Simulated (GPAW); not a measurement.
# free-standing square Fe monolayer, spacing 2.671 A: cost and accuracy of the plane-wave cutoff, part 2 of 2

Two starts of free-standing square Fe monolayer, spacing 2.671 A are run at each rung of the plane-wave cutoff. Which rung is enough?

GPAW 26.7.0; PBE; plane waves with GPAW's PAW setups, scalar-relativistic.

So far, largest spin moment in the augmentation sphere (μB): step 2 (rung 1 (250 eV), start ferro +) 3.02; step 5 (rung 2 (325 eV), start antiferro q=(1/2,1/2,0) +-) 2.89; step 6 (rung 3 (400 eV), start ferro +) 3.03; step 7 (rung 3 (400 eV), start antiferro q=(1/2,1/2,0) +-) 2.90; step 8 (rung 4 (500 eV), start ferro +) 3.03.

## (9) Rung 4 (500 eV), start antiferro q=(1/2,1/2,0) +-

File order2.py:

```python
import json
import numpy as np
from ase import Atoms
from ase.parallel import paropen, parprint
from gpaw import GPAW

atoms = Atoms(['Fe', 'Fe'],
    cell=[[5.342, 0.0, 0.0],
         [2.671, 2.671, 0.0],
         [0.0, 0.0, 14.0]],
    scaled_positions=[[0.0, 0.0, 0.5],
         [0.5, 0.0, 0.5]],
    pbc=True,
    magmoms=[2.8, -2.8])
atoms.calc = GPAW(mode={'name': 'pw', 'ecut': 500},
    xc='PBE',
    kpts={'size': (5, 10, 1), 'gamma': True},
    occupations={'name': 'fermi-dirac', 'width': 0.05},
    convergence={'density': 1e-05, 'energy': 1e-05},
    maxiter=200,
    symmetry={'tolerance': 1e-4},
    txt='order2.txt')
e = atoms.get_potential_energy(force_consistent=True)
res = {'free_energy': e, 'energy_sigma0': atoms.get_potential_energy(), 'fermi_energy': atoms.calc.get_fermi_level()}
res['moments'] = atoms.get_magnetic_moments().tolist()
res['total'] = atoms.get_magnetic_moment()
parprint('site moments (muB):', np.round(res['moments'], 3))
parprint(f"total moment: {res['total']:.3f} muB")
parprint(f'free energy: {e:.6f} eV')
atoms.calc.write('order2.gpw')
with paropen('results.json', 'w') as f:
    json.dump(res, f)
```

Run with:

```
OMP_NUM_THREADS=1 python3 order2.py > order2.log
```

Output:

```text
UserWarning: Initial realspace grid (28,20,75) inconsistent with symmetries.
UserWarning: Using symmetrized grid: (28,28,75).

site moments (muB): [ 2.899 -2.899]
total moment: 0.000 muB
free energy: -12.903569 eV

--- order2.txt ---
Input parameters:
  mode=PW(ecut=500),
  convergence={'density': 1e-05, 'energy': 1e-05},
  kpts=MonkhorstPack(size=(5, 10, 1), gamma=True),
  maxiter=200,
[...]
|          3 |        -5.196 |     1.000 |        -5.196 |     1.000 |
|          4 |        -4.984 |     1.000 |        -4.984 |     1.000 |
[...]
|         10 |        -1.724 |     0.000 |        -1.724 |     0.000 |
|         11 |        -1.672 |     0.000 |        -1.672 |     0.000 |
|         12 |         1.410 |     0.000 |         1.410 |     0.000 |
|         13 |         2.897 |     0.000 |         2.897 |     0.000 |

No gap
No difference between direct/indirect transitions


[key lines of the parts left out:]
Free energy:     -12.903569
Converged in 16 steps
dipole moment: (-25.916515, -12.958244, -0.000138)  # |e|*Ang
Fermi level: -2.365
```

Wall time 60 s (1 MPI rank of Intel Xeon Platinum 8488C (Sapphire Rapids), shared host); peak memory 0.32 GiB.

Numbers from this step:

```yaml
magnetization: 0 μB
final_state: antiferromagnetic
largest_moment: 2.899 μB
```

This start lies +286.9 meV a seeded atom from the first, a change of +1.1 meV since rung 3; its largest moment is 2.90 μB.

## (10) Rung 5 (650 eV), start ferro +

File order1.py:

```python
import json
import numpy as np
from ase import Atoms
from ase.parallel import paropen, parprint
from gpaw import GPAW

atoms = Atoms(['Fe'],
    cell=[[2.671, 0.0, 0.0],
         [0.0, 2.671, 0.0],
         [0.0, 0.0, 14.0]],
    scaled_positions=[[0.0, 0.0, 0.5]],
    pbc=True,
    magmoms=[2.8])
atoms.calc = GPAW(mode={'name': 'pw', 'ecut': 650},
    xc='PBE',
    kpts={'size': (10, 10, 1), 'gamma': True},
    occupations={'name': 'fermi-dirac', 'width': 0.05},
    convergence={'density': 1e-05, 'energy': 1e-05},
    maxiter=200,
    symmetry={'tolerance': 1e-4},
    txt='order1.txt')
e = atoms.get_potential_energy(force_consistent=True)
res = {'free_energy': e, 'energy_sigma0': atoms.get_potential_energy(), 'fermi_energy': atoms.calc.get_fermi_level()}
res['moments'] = atoms.get_magnetic_moments().tolist()
res['total'] = atoms.get_magnetic_moment()
parprint('site moments (muB):', np.round(res['moments'], 3))
parprint(f"total moment: {res['total']:.3f} muB")
parprint(f'free energy: {e:.6f} eV')
atoms.calc.write('order1.gpw')
with paropen('results.json', 'w') as f:
    json.dump(res, f)
```

Run with:

```
OMP_NUM_THREADS=1 python3 order1.py > order1.log
```

Output:

```text
site moments (muB): [3.032]
total moment: 3.220 muB
free energy: -6.749793 eV

--- order1.txt ---
Input parameters:
  mode=PW(ecut=650),
  convergence={'density': 1e-05, 'energy': 1e-05},
  kpts=MonkhorstPack(size=(10, 10, 1), gamma=True),
  maxiter=200,
  occupations=Occupations(name='fermi-dirac', width=0.05),
  symmetry=Symmetry(tolerance=0.0001),
  xc=XC(name='PBE')

Diagonalizing LCAO Hamiltonian
[...]
|          3 |        -4.157 |     1.000 |        -1.619 |     0.000 |
|          4 |        -4.157 |     1.000 |        -1.211 |     0.000 |
|          5 |        -3.736 |     1.000 |        -1.211 |     0.000 |
|          6 |        -1.983 |     0.003 |        -0.231 |     0.000 |
|          7 |         1.353 |     0.000 |         1.459 |     0.000 |
|          8 |         2.471 |     0.000 |         2.484 |     0.000 |

No gap
No difference between direct/indirect transitions


[key lines of the parts left out:]
Free energy:      -6.749793
Converged in 13 steps
dipole moment: (-6.457915, -6.457915, -0.000069)  # |e|*Ang
Fermi level: -2.278
```

The job ended after 15 s (1 MPI rank; peak memory 0.21 GiB).

This step gave:

```
magnetization  : 3.220 μB
final state    : ferromagnetic
largest moment : 3.032 μB
```

The largest moment is that of rung 4, at 1.2 times its CPU time.

## (11) Rung 5 (650 eV), start antiferro q=(1/2,1/2,0) +-

order2.py is the script of step 9 with these lines changed:

```diff
@@ -14,3 +14,3 @@
     magmoms=[2.8, -2.8])
-atoms.calc = GPAW(mode={'name': 'pw', 'ecut': 500},
+atoms.calc = GPAW(mode={'name': 'pw', 'ecut': 650},
     xc='PBE',
```

Run with:

```
OMP_NUM_THREADS=1 python3 order2.py > order2.log
```

Output:

```text
UserWarning: Initial realspace grid (32,24,84) inconsistent with symmetries.
UserWarning: Using symmetrized grid: (32,32,84).

site moments (muB): [ 2.9 -2.9]
total moment: -0.000 muB
free energy: -12.925689 eV

--- order2.txt ---
Input parameters:
  mode=PW(ecut=650),
  convergence={'density': 1e-05, 'energy': 1e-05},
  kpts=MonkhorstPack(size=(5, 10, 1), gamma=True),
  maxiter=200,
[...]
|          3 |        -5.196 |     1.000 |        -5.196 |     1.000 |
|          4 |        -4.984 |     1.000 |        -4.984 |     1.000 |
[...]
|         10 |        -1.724 |     0.000 |        -1.724 |     0.000 |
|         11 |        -1.673 |     0.000 |        -1.673 |     0.000 |
|         12 |         1.414 |     0.000 |         1.414 |     0.000 |
|         13 |         2.896 |     0.000 |         2.896 |     0.000 |

No gap
No difference between direct/indirect transitions


[key lines of the parts left out:]
Free energy:     -12.925689
Converged in 16 steps
dipole moment: (-25.915779, -12.957877, -0.000138)  # |e|*Ang
Fermi level: -2.366
```

Run time: 72 s. Hardware: 1 MPI rank; peak memory 0.42 GiB.

Numbers from this step:

- magnetization: 0 μB
- final state: antiferromagnetic
- largest moment: 2.900 μB

This start lies +286.9 meV a seeded atom from the first, a change of +0.0 meV since rung 4; its largest moment is 2.90 μB.

## (12) Rung 6 (800 eV), start ferro +

order1.py is the script of step 10 with these lines changed:

```diff
@@ -13,3 +13,3 @@
     magmoms=[2.8])
-atoms.calc = GPAW(mode={'name': 'pw', 'ecut': 650},
+atoms.calc = GPAW(mode={'name': 'pw', 'ecut': 800},
     xc='PBE',
```

Run with:

```
OMP_NUM_THREADS=1 python3 order1.py > order1.log
```

Output:

```text
site moments (muB): [3.034]
total moment: 3.220 muB
free energy: -6.771972 eV

--- order1.txt ---
Input parameters:
  mode=PW(ecut=800),
  convergence={'density': 1e-05, 'energy': 1e-05},
  kpts=MonkhorstPack(size=(10, 10, 1), gamma=True),
  maxiter=200,
  occupations=Occupations(name='fermi-dirac', width=0.05),
  symmetry=Symmetry(tolerance=0.0001),
  xc=XC(name='PBE')

Diagonalizing LCAO Hamiltonian
[...]
|          3 |        -4.157 |     1.000 |        -1.619 |     0.000 |
|          4 |        -4.157 |     1.000 |        -1.212 |     0.000 |
|          5 |        -3.737 |     1.000 |        -1.212 |     0.000 |
|          6 |        -1.983 |     0.003 |        -0.233 |     0.000 |
|          7 |         1.358 |     0.000 |         1.463 |     0.000 |
|          8 |         2.465 |     0.000 |         2.476 |     0.000 |

No gap
No difference between direct/indirect transitions


[key lines of the parts left out:]
Free energy:      -6.771972
Converged in 13 steps
dipole moment: (-6.458634, -6.458634, -0.000069)  # |e|*Ang
Fermi level: -2.278
```

It took 27 s on 1 MPI rank; peak memory 0.25 GiB.

Numbers from this step:

```
magnetization  : 3.220 μB
final state    : ferromagnetic
largest moment : 3.034 μB
```

The largest moment is that of rung 5, at 1.8 times its CPU time.

## (13) Rung 6 (800 eV), start antiferro q=(1/2,1/2,0) +-

order2.py is the script of step 11 with these lines changed:

```diff
@@ -14,3 +14,3 @@
     magmoms=[2.8, -2.8])
-atoms.calc = GPAW(mode={'name': 'pw', 'ecut': 650},
+atoms.calc = GPAW(mode={'name': 'pw', 'ecut': 800},
     xc='PBE',
```

Run with:

```
OMP_NUM_THREADS=1 python3 order2.py > order2.log
```

Output:

```text
UserWarning: Initial realspace grid (35,25,96) inconsistent with symmetries.
UserWarning: Using symmetrized grid: (35,35,96).

site moments (muB): [ 2.901 -2.901]
total moment: -0.000 muB
free energy: -12.969669 eV

--- order2.txt ---
Input parameters:
  mode=PW(ecut=800),
  convergence={'density': 1e-05, 'energy': 1e-05},
  kpts=MonkhorstPack(size=(5, 10, 1), gamma=True),
  maxiter=200,
[...]
|          3 |        -5.195 |     1.000 |        -5.195 |     1.000 |
|          4 |        -4.983 |     1.000 |        -4.983 |     1.000 |
[...]
|         10 |        -1.724 |     0.000 |        -1.724 |     0.000 |
|         11 |        -1.674 |     0.000 |        -1.674 |     0.000 |
|         12 |         1.416 |     0.000 |         1.416 |     0.000 |
|         13 |         2.898 |     0.000 |         2.898 |     0.000 |

No gap
No difference between direct/indirect transitions


[key lines of the parts left out:]
Free energy:     -12.969669
Converged in 15 steps
dipole moment: (-25.918487, -12.959231, -0.000138)  # |e|*Ang
Fermi level: -2.365
```

Elapsed: 2.1 min, on 1 MPI rank; peak memory 0.53 GiB.

Numbers from this step:

| Property | Result |
| --- | --- |
| magnetization | 0 μB |
| final state | antiferromagnetic |
| largest moment | 2.901 μB |

This start lies +287.1 meV a seeded atom from the first, a change of +0.2 meV since rung 5; its largest moment is 2.90 μB.

## (14) The rungs together

Ladder, by row:

| rung | cutoff (eV) | state from the first start | state from the second start | second less first (meV a seeded atom) | moment, first (μB) | moment, second (μB) | CPU time (s) |
| --- | --- | --- | --- | --- | --- | --- | --- |
| 1 | 250 | ferromagnetic | antiferromagnetic | 282.7 | 3.023 | 2.894 | 34.86 |
| 2 | 325 | ferromagnetic | antiferromagnetic | 283.7 | 3.023 | 2.895 | 42.11 |
| 3 | 400 | ferromagnetic | antiferromagnetic | 285.8 | 3.029 | 2.898 | 52.34 |
| 4 | 500 | ferromagnetic | antiferromagnetic | 286.9 | 3.032 | 2.899 | 72.78 |
| 5 | 650 | ferromagnetic | antiferromagnetic | 286.9 | 3.032 | 2.9 | 87.1 |
| 6 | 800 | ferromagnetic | antiferromagnetic | 287.1 | 3.034 | 2.901 | 153.3 |

## (15) Results

```yaml
range_of_the_moment_in_the_table_first_start: 3.02 to 3.03 μB
range_of_cpu_time: 35 s to 2.6 min
range_of_the_energy_difference: 283 to 287 meV a seeded atom
first_rung_from_which_all_stay_within_14_mev_of_the_last: 1
```

In words: From rung 1 on the result stays within 4.4 meV of the last rung, inside the margin of 14 meV set for it, at 23 % of the last rung's cost. The first start ends lower on every rung of the table; whether functional and cell give the true order is another question.

[Logs and program files are shortened in this print: banners, set-up blocks, solver, clock and traceback lines can be left out without a mark of their own.]

[Logs are printed without paths, hosts, clocks, repeated set-up lines and the standing remarks that a program may print on its own settings, such as how far it seeks lower states.]

[Hosts, paths, dates, database ids (printed as entryN), source tags and the programs' standing remarks are cut or masked in the printed files.]

[Where a cell is said to come from a database of computed structures, the database is the Materials Project.]
